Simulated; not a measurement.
# Calculated records

```xyz
6
Lattice="3.107 0.000 0.000 -1.553 2.690 0.000 0.000 0.000 43.101" Properties=species:S:1:pos:R:3 subject="The 1T-IrO2 bilayer (AA) under a gate" method="plane-wave DFT, PBEsol-D3(BJ), built-in PAW (and 1 further level or step)" program="unnamed code" settings_of_one_run="cutoff 420 eV, 42×42×1 k-mesh, Fermi-Dirac occupations, smearing width 0.05 eV, 2 layers, stack 1T-IrO2 bilayer (AA), gates one, above, added electrons 0, PAW set soft 2, distance from the layer to a gate 4 Å" cost="12 runs, 23 min in all on 4 threads of Arm Neoverse V1, shared host (the runs of this entry)" notes="The program’s warnings: xc potential rough in thin density. The first relaxation ran with spin and lost its moment, and the later runs have none; other magnetic states were not tried. Spin-orbit coupling is left out, which matters for the bands of elements this heavy." gap_with_uncharged_gates="none" gate_voltage_at_15x1e13_holes_per_cm2="-9.50 V" gate_voltage_at_15x1e13_electrons_per_cm2="+9.19 V" total_capacitance_near_11p5x1e13_holes_per_cm2="2.51 µF/cm²"
O     1.553    0.897   18.600
Ir    0.000    0.000   19.490
O     0.000    1.794   20.372
O     1.553    0.897   22.729
Ir    0.000    0.000   23.611
O     0.000    1.794   24.501
```

[Logs are printed without paths, hosts, clocks, repeated set-up lines and the standing remarks that a program may print on its own settings, such as how far it seeks lower states.]

[Hosts, paths, dates, database ids (printed as entryN), source tags and the programs' standing remarks are cut or masked in the printed files.]

[Maps of the electrostatic potential energy from the program leave out the sawtooth potential of an applied field or a dipole correction, so their vacuum need not be flat; planar profiles and work functions include it.]
